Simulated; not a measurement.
# Equilibrium shape and Gibbs–Thomson shift of a small silver crystal

A small silver crystal that can exchange atoms between its faces settles into a shape fixed by its surface energies. That shape decides which sites a catalyst particle offers, and the accompanying rise in chemical potential drives small particles to feed larger ones. We ask which of the (100), (110) and (111) faces appear, how they share the area, and how large the rise is for a chosen size.

## Wulff's rule and the chemical potential

Let face $i$ have area $A_i$, surface energy $\gamma_i$ and distance $h_i$ from the centre. We minimise $\sum_i\gamma_iA_i$ at fixed volume $V$, neglecting the energies of edges and corners and taking each $\gamma_i$ as independent of size. With a Lagrange multiplier $\lambda$, the condition for each $h_i$ is

$$\sum_j\gamma_j\frac{\partial A_j}{\partial h_i}=\lambda\frac{\partial V}{\partial h_i}=\lambda A_i .$$

Since $A_i=\partial V/\partial h_i$, the derivatives are symmetric: $\partial A_j/\partial h_i=\partial A_i/\partial h_j$. Areas scale as the square of length, so $\sum_jh_j\,\partial A_i/\partial h_j=2A_i$. The condition is therefore met by

$$\frac{\gamma_i}{h_i}=\frac{\lambda}{2}\quad\text{for every face.}$$

This is Wulff's rule. The multiplier is the surface energy gained per unit of added volume; multiplied by the volume per atom $\Omega$, it gives the Gibbs–Thomson shift

$$\Delta\mu=\frac{2\gamma_i\Omega}{h_i}.$$

## Cutting the octahedron

Write $h=h_{111}$, $r=\gamma_{100}/\gamma_{111}$ and $q=\gamma_{110}/\gamma_{111}$. The eight {111} planes bound an octahedron with corners at $\sqrt3\,h$ along ⟨100⟩ and edge midpoints at $\sqrt{3/2}\,h$ along ⟨110⟩. A (100) face appears if $r<\sqrt3$.

Each (100) plane removes a pyramid of height $t=\sqrt3-r$, in units of $h$. It leaves a square of area $2t^2$ and takes a triangle of side $\sqrt2\,t$ from each of four {111} faces, whose original side is $\sqrt6$. Each {111} face loses three such triangles, so in units of $h^2$

$$A_{100}=6\cdot2t^2,\qquad A_{111}=8\cdot\frac{\sqrt3}{4}\left(6-3\cdot2t^2\right).$$

These formulas hold while neighbouring cuts do not meet, which requires $t<\sqrt3/2$. The edge midpoints then survive, and a (110) face appears only if $q<\sqrt{3/2}$.

## The silver crystal

The surface energies are computed with the PBE functional for clean, unrelaxed slabs. Each comes from the intercept of a straight line through the energies of the four thickest slabs in its series; thinner slabs are excluded because their two faces still interact.

| quantity | symbol | value | unit | origin |
| --- | --- | --- | --- | --- |
| surface energy of (100), intercept of E(N) over unrelaxed slabs | $\gamma_{100}$ | 0.816 | J/m² | computed [1] |
| surface energy of (110), intercept of E(N) over unrelaxed slabs | $\gamma_{110}$ | 0.899 | J/m² | computed [1] |
| surface energy of (111), intercept of E(N) over unrelaxed slabs | $\gamma_{111}$ | 0.714 | J/m² | computed [1] |
| volume an atom | $\Omega$ | 17.1 | Å³ | from the measured lattice constant |
| distance of the (111) faces from the centre | $h$ | 2 | nm | chosen condition |
| temperature | $T$ | 700 | K | chosen condition |

[1] Computed: unnamed code, plane-wave DFT, PBE, built-in PAW.

Constants: $e$ = 1.6022×10⁻¹⁹ C; $k_B$ = 8.6173×10⁻⁵ eV/K.

The two ratios are

$$r=\frac{0.816}{0.714}=1.143,\qquad q=\frac{0.899}{0.714}=1.259.$$

The first is below $\sqrt3$, so (100) faces appear. The second exceeds $\sqrt{3/2}$ by about 3 %, so (110) faces do not. The depth of the cut is

$$t=\sqrt3-1.143=0.589,$$

which satisfies the condition that the cuts remain separate. The areas follow:

$$A_{100}=6\times2\times0.589^2=4.16,$$

$$A_{111}=8\times\frac{\sqrt3}{4}\left(6-3\times2\times0.589^2\right)=13.57.$$

The (100) share and the mean surface energy are

$$x_{100}=100\times\frac{4.16}{4.16+13.57}=23.5\ \%,$$

$$\bar\gamma=\frac{4.16\times0.816+13.57\times0.714}{4.16+13.57}=0.738\ \mathrm{J/m^2}.$$

For $h=2$ nm, a particle 4 nm across between opposite {111} faces, the chemical potential rises by

$$\Delta\mu=\frac{2\times0.714\times17.1\times10^{-30}}{(2\times10^{-9})(1.6022\times10^{-19})}\times1000=76.2\ \mathrm{meV}.$$

Here $10^{-30}$ converts Å³ to m³, and division by the elementary charge converts joules to electronvolts. For an ideal vapour or a dilute solution of silver atoms at 700 K, the equilibrium pressure or solubility is multiplied by

$$\frac{p}{p_\infty}=\exp\left(\frac{76.2/1000}{8.6173\times10^{-5}\times700}\right)=3.54.$$

## A ratio from counting neighbours

If an atom's binding energy varies as the square root of its coordination $Z$, the ratio $r$ follows from geometry alone. A surface atom has eight neighbours on (100) and nine on (111), against twelve in the bulk. The areas per surface atom are $a^2/2$ and $\sqrt3\,a^2/4$, where $a$ is the cubic lattice constant. Hence

$$r_{bb}=\frac{1-\sqrt{8/12}}{1-\sqrt{9/12}}\times\frac{\sqrt3}{2}=1.19.$$

| step | symbol | value | unit |
| --- | --- | --- | --- |
| ratio of (100) to (111) | $r$ | 1.143 | – |
| ratio of (110) to (111) | $q$ | 1.259 | – |
| depth of the cut at the ⟨100⟩ corners, in units of h | $t$ | 0.589 | – |
| area of the six (100) faces, in units of h² | $A_{100}$ | 4.16 | – |
| area left of the (111) faces | $A_{111}$ | 13.57 | – |
| share of (100) in the two-face body | $x_{100}$ | 23.5 | % |
| area-weighted mean surface energy | $\bar\gamma$ | 0.738 | J/m² |
| rise of the chemical potential | $\Delta\mu$ | 76.2 | meV |
| factor on vapour pressure or solubility | $p/p_\infty$ | 3.54 | – |
| ratio of (100) to (111) from broken bonds, energy as the root of the coordination | $r_{bb}$ | 1.19 | – |

## What the comparisons show

The construction can be repeated numerically with all 26 planes of the three families. Each plane is placed at a distance proportional to its surface energy. Intersections of three planes are retained if they lie inside or on all the others, and the areas of the resulting polygons are summed.

Shares of area in the full construction (numerical Wulff construction):

| face | share (%) |
| --- | --- |
| (111) | 76.5 |
| (100) | 23.5 |
| (110) | 0 |

| quantity | model | reference value | unit | model less reference |
| --- | --- | --- | --- | --- |
| share of (100) | 23.5 | 23.5 (a) | % | 0 |
| mean surface energy | 0.738 | 0.738 (a) | J/m² | 0 (+0.0 %) |
| ratio of (100) to (111), broken bonds | 1.19 | 1.14 (b) | – | +0.050 (+4.4 %) |

(a) Numerical Wulff construction with all three families of faces and the same energies.

(b) Full calculation: the ratio of the slab values in the data.

The agreement in share and mean energy confirms the geometry; it does not test the surface energies, which are the same on both sides.

The neighbour count gives a ratio about 4 % above the slab result. The square-root law is usually argued from the width of a partly filled d band, whereas silver's d band is full, so the law has no firm footing here. The near agreement does not establish it: an energy linear in the number of lost neighbours gives $(4/3)(\sqrt3/2)=2/\sqrt3$, which is closer to the slab ratio.

The area shares are sensitive. Differentiating the area formulas shows that a 1 % rise in $r$ lowers the (100) share by about one percentage point. The absence of (110) is less secure still: relaxation favours open faces by some per cent, and a 3 % fall in $\gamma_{110}$ relative to $\gamma_{111}$ would bring that face to the threshold. The fit matters as well: a line through only the two thickest slabs of each series lowers $r$ by about 3 % and brings $q$ almost to the threshold. Adsorbates can reorder the faces, while higher-index faces and temperature round the edges.

The Gibbs–Thomson shift has a different weakness. PBE gives ratios of surface energies much better than their absolute values, which are too low, so $\Delta\mu$ is too low as well. The pressure factor magnifies the error: if the true energies were half as large again, $\Delta\mu$ would rise by half and the factor would be roughly 7. Edge and corner atoms add further energy at this size.

## Use in an experiment or a design

The shape can be tested by electron microscopy along a ⟨110⟩ direction, where {100} and {111} faces are both seen edge-on. The ratio of their distances from the centre gives $r$ without an absolute length scale. Large, clean, well-annealed crystals are needed: at $h=2$ nm, one atomic layer more or less on a (100) face changes its distance by roughly a tenth and the area share by roughly ten points. On a support, the truncated Winterbottom shape must be used. An estimate of catalyst sites can usually bear an error of several points in the share, but a claim that (110) sites are absent cannot rest on these energies.

For coarsening at 700 K, the pressure factor indicates how strongly a small particle loses atoms to large ones. An uncertainty of a factor of two is acceptable when choosing a particle size or temperature for a first trial. A lifetime prediction needs a surface energy calibrated by measurement, because its error enters the exponent.

Wall times in the study that this comes from, which may hold more runs than are used here (SCF, PBE, Ag, 1 to 13 atoms, cutoff 420 eV), on shared hosts:

| k-mesh | hardware | runs | wall time |
| --- | --- | --- | --- |
| 10×14×1 to 14×14×1 | 2 threads of Arm Neoverse N1 | 18 | 10 s to 9.2 min each |
| 16×16×1 | 2 threads of Arm Neoverse V2 | 9 | 3.4 s to 2.2 min each |
